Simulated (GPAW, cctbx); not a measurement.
# Bonding in Nb2Cd3 as X-rays see it

Aim: compute the bonding part of the density of Nb2Cd3, find which reflections carry it, and see how it biases an ordinary refinement.

The cell comes from substitution in a known structure type and wasn't matched to any measured phase. All numbers below are calculated.

## Step 1: Relax the structure

The density hangs on the geometry, so cell and atoms are relaxed first, with the symmetry held. The cutoff is set higher than for the density because stress converges slowly with plane waves.

Settings: GPAW 26.7.0, PBE, 570 eV, 5×5×3 k-points (along the axes of the calculation cell), Fermi–Dirac width 0.1 eV, BFGS to 0.03 eV/Å.

```text
cell
1.0
     4.316000000    0.000000000    0.000000000
    -2.158000000    3.737765643    0.000000000
     0.000000000    0.000000000    6.838000000
Cd Nb
3 2
Direct
0.000000000 0.000000000 0.000000000
0.666666667 0.333333333 0.367500000
0.333333333 0.666666667 0.632500000
0.666666667 0.333333333 0.751100000
0.333333333 0.666666667 0.248900000
```

```console
$ OMP_NUM_THREADS=1 mpirun -n 4 gpaw python run.py > gpaw.log
```

```text
BFGS:    0      -17.340341        3.154038
BFGS:    1      -17.667424        2.716023
BFGS:    2      -18.427635        1.804400
BFGS:    3      -18.931066        1.472879
...
BFGS:   20      -21.284846        0.058687
BFGS:   21      -21.285096        0.040514
BFGS:   22      -21.285325        0.029944
cell  4.7139 4.7139 5.9048  90.00 90.00 120.00
volume 113.631 A^3, largest force 0.035 eV/A, largest stress 0.08 GPa
```

The cell moved far, while the k-mesh and basis were chosen for the start, so the final shape may be somewhat biased.

After 22 steps the volume has changed by +3.0 % and the energy by -3.945 eV; the largest stress left is 0.08 GPa. It took 3 min on 4 cores of Intel(R) Xeon(R) Platinum 8488C (Sapphire Rapids) (shared host), peak memory 1.3 GiB.

Relaxed structure: P-3m1 (no. 164), a = 4.7139 Å, b = 4.7139 Å, c = 5.9048 Å, α = 90.00°, β = 90.00°, γ = 120.00°.

| atom | mult. | x | y | z |
| --- | --- | --- | --- | --- |
| Cd1 | 1 | 0 | 0 | 0 |
| Cd2 | 2 | 2/3 | 1/3 | 0.3773 |
| Nb1 | 2 | 2/3 | 1/3 | 0.8862 |

## Step 2: The all-electron density

X-rays see the whole electron density, so the PAW density is rebuilt with its core regions. Subtracting spherical free atoms from the same code cancels the cores and leaves the deformation density Δρ, the part due to bonding.

Settings: PBE, 450 eV, 6×6×4 k-points (along the axes of the calculation cell), Fermi–Dirac width 0.1 eV; primitive cell of 5 atoms.

```console
$ OMP_NUM_THREADS=1 mpirun -n 4 gpaw python run.py > gpaw.log
```

```text
|iter:   1|       0s |  -22.601118 | -0.12 |       |
|iter:   2|       1s |  -22.326556 | -2.10 | -1.18 |
|iter:   3|       1s |  -21.153324 | -0.88 | -1.22 |
...
|iter:   8|       5s |  -21.102354c| -5.57 | -3.48 |
|iter:   9|       6s |  -21.102343c| -6.81 | -4.04c|
|iter:  10|       7s |  -21.102345c| -7.63c| -4.43c|
```

```text
grid (48, 48, 60)  electrons 226.000  moved by bonding 1.458 e
deformation density beyond 0.5 A of the nuclei: max 0.187, min -0.217 e/A^3
atom        x       y       z   Voronoi charge  moment
Cd1    0.0000  0.0000  0.0000     -0.036       0.00
Cd2    0.6667  0.3333  0.3773      0.019       0.00
Cd3    0.3333  0.6667  0.6227      0.019       0.00
Nb4    0.6667  0.3333  0.8862     -0.001       0.00
Nb5    0.3333  0.6667  0.1138     -0.001       0.00
mean inner potential of superposed free atoms 20.231 V
total magnetic moment 0.000 muB
```

Deformation density in a plane through the shortest contact of the Cd atom at the origin, in 0.01 e/Å³ (clipped at ±99); x from -1.6 to 4.4 Å, y from 2.4 down to -2.4 Å:

```text
 -4   1   3   4  -2 -10   .   . -12 -11   1   3  -8   .   .  -7
  2   2   4   4   2  -6 -11 -13  -4  -1   5   5  -3 -10  -6  -5
  4   4   4   4   4   0  -6  -5   4   9   9   7   4   0  -3  -1
  5   4   3   2   3   3   4   5   9  11   8   3   2   3   4   4
  4   4   1  -5  -7  -4   3   7   8   6   0 -10 -10  -1   4   5
  2   3  -5  -1   .  -8  -4   4   3  -7  -8   .  -7  -6   1   4
  0   3  -7   .   .   .  -7   3   0 -12   .   .   . -12  -1   3
  3   4  -4  -8   .  -1  -5   3   1  -6  -8   .  14  -7  -1   2
  8   7   3  -4  -7  -5   1   4   4  -1 -10  -7  -1  -3   0   2
  9   5   4   3   3   2   3   4   5   3   0  -3  -2  -1   0   1
  4  -5  -6   1   4   4   4   4   4   4   3   1   0   0   0   0
 -4 -13 -11  -6   2   4   4   2   2   1   2   1   1   0   0   0
-12   .   . -10  -1   4   3   1  -4  -5  -2   0   0   0   0  -1
```

Atoms in or within 0.15 Å of the plane: Cd (0.0, 0.0), Nb (2.8, 0.0) Å. Dots mark points within about 0.45 Å of a nucleus; large values next to them are atomic features.

Hardly any net charge crosses the Voronoi midplanes, which need not mean no transfer: free-atom tails already reach into the neighbours' cells. Along the shortest contact from the Cd atom at the map's origin, Cd–Nb at 2.80 Å, Δρ is +0.03 e/Å³ at the midpoint and highest, +0.03, 1.25 Å from Cd (points within 0.5 Å of a nucleus left out): little piles up between the atoms, as is usual in a metallic crystal, which this run finds. At the midpoints of other shortest contacts it is +0.11 (Nb–Nb, 3.04 Å) and +0.02 (Cd–Cd, 3.08 Å) e/Å³. Point values carry grid noise of about 0.01 e/Å³. The run needed 10 iterations, 15 s.

## Step 3: Structure factors

The Fourier components of Δρ, added to those of the free atoms, give the static X-ray structure factors; the Mott–Bethe relation turns them into the Fourier components V of the potential that fast electrons feel.

```text
static structure factors of the conventional cell: F in electrons, V (Mott-Bethe) in volts
   h  k  l      d  |F| table  |F| free   |F| DFT   change   |V| free  |V| DFT  change %
   0  0  1  5.9048    38.249    38.172    38.475    0.303     4.100    3.674    -10.4
   1  0  0  4.0824    36.392    36.370    36.391    0.022     3.113    3.098     -0.5
   1  0  1  3.3580    56.720    56.754    56.793    0.039     2.775    2.757     -0.6
   1  0 -1  3.3580    34.693    34.691    34.464   -0.227     2.441    2.545      4.2
   0  0  2  2.9524    52.606    52.584    52.856    0.272     3.402    3.306     -2.8
   1  0  2  2.3923    88.278    88.194    87.745   -0.449     5.621    5.725      1.8
   1  0 -2  2.3923   153.926   153.753   153.097   -0.655     9.357    9.508      1.6
   1  1  0  2.3569   178.032   177.826   177.115   -0.711    10.795   10.954      1.5
   1  1  1  2.1890    30.528    30.508    30.112   -0.397     2.045    2.121      3.8
   2  0  0  2.0412    30.144    30.115    29.896   -0.219     1.829    1.866      2.0
   0  0  3  1.9683    51.898    51.789    51.775   -0.013     2.600    2.602      0.1
   2  0 -1  1.9292    48.006    47.882    47.914    0.033     2.248    2.243     -0.2
   2  0  1  1.9292    29.303    29.264    29.391    0.127     1.621    1.602     -1.2
   1  1  2  1.8420    44.916    44.851    44.637   -0.214     2.383    2.412      1.2
```

The largest X-ray change is -0.71 e on 110, 0.4 % of |F|. For electrons V goes as (Z − F)/g², so a change of F counts against Z − F, which is small at low angle and wherever the atoms' terms cancel: |V| of 001 moves by -10.4 % (4.10 to 3.67 V) against +0.8 % in |F|. The last three rows still change by up to 0.21 e; the table stops while the angles are still low. The tabulated Hartree–Fock atoms differ from the free DFT atoms by up to 0.21 e, so the choice of reference atom matters too.

## Step 4: The functional ladder

The same geometry is run with other functionals, to see whether the bonding signal is larger than the spread between approximations. Free atoms are LDA for LDA and PBE otherwise. Any other changed setting is in the row's label.

| run | ΔF 110 (e) | ΔF 1 0 -2 (e) | ΔF 102 (e) | q(Nb) (e) | moved (e) | time |
| --- | --- | --- | --- | --- | --- | --- |
| PBE | -0.711 | -0.655 | -0.449 | -0.001 | 1.458 | 15 s |
| LDA | -0.706 | -0.646 | -0.446 | +0.007 | 1.406 | 15 s |
| RPBE | -0.690 | -0.641 | -0.440 | -0.008 | 1.469 | 14 s |

At the base's settings ΔF(110) spans -0.711 to -0.690 e, a spread of 3 % of the PBE value; over the three listed reflections the spread is at most 3 %, so sign and size hold across the functionals. Times are from shared hosts.

## Step 5: What a spherical-atom refinement makes of it

Routine crystallography fits spherical atoms. To see the bias, intensities are simulated from tabulated atoms plus the DFT change ΔF, so that bonding alone can misfit (3802 reflections of the full sphere, merged to the counts below, to 0.5 Å, 0.5 % proportional noise plus counting noise, assumed isotropic U as listed, Δρ smeared by the mean U) and refined with cctbx over different ranges.

```
                    range  data      R1  GooF  U Cd1 (true 0.0037)  U Cd2 (true 0.0037)  U Nb1 (true 0.0039)  largest shift (Å)  Δρ max, min (e/Å³)
                 all data   399  0.0038  1.05               0.0037               0.0037               0.0039             0.0001         0.27, -0.30
 low resolution, d > 0.84    95  0.0034  1.25               0.0036               0.0036               0.0037             0.0002         0.14, -0.15
     high order, d < 0.75   268  0.0040  0.95               0.0037               0.0037               0.0039             0.0001         0.26, -0.20
occupancies free, d > 0.7   159  0.0035  1.22               0.0037               0.0038               0.0039             0.0001         0.18, -0.22
```

With all data GooF is 1.05, so at this noise the bonding hardly shows; the top residual peak, near noise level, lies 1.36 Å from Nb and 1.83 Å from Cd. No U is off by more than 3 s.u. at low resolution. With Cd1 held at 1 and the scale free, the other occupancies refine to Cd2 1.002(0.001) and Nb1 1.001(0.001), within three s.u. of full.

## Step 6: Answer

Bonding moves 1.46 e in the primitive cell of Nb2Cd3 and changes the structure factors of the conventional cell in the table above by at most 0.71 e (110, 0.4 %), and among reflections above 2 % of the strongest by up to 1.3 % (111). The shortest bond, Cd–Nb, has Δρ = +0.03 e/Å³ at its midpoint, with no localised bond charge. At the base's settings ΔF(110) spans -0.711 to -0.690 e, a spread of 3 % of the PBE value; over the three listed reflections the spread is at most 3 %, so sign and size hold across the functionals. With all data GooF is 1.05, so at this noise the bonding hardly shows. Limits: static density, frozen cores, no spin–orbit coupling.

[Outputs are excerpts: Python notices, other lines and further rows are left out; steps that failed or that the build refused (PBEsol, TPSS) are not shown.]

[Logs are printed without paths, hosts, clocks, repeated set-up lines and the standing remarks that a program may print on its own settings, such as how far it seeks lower states.]
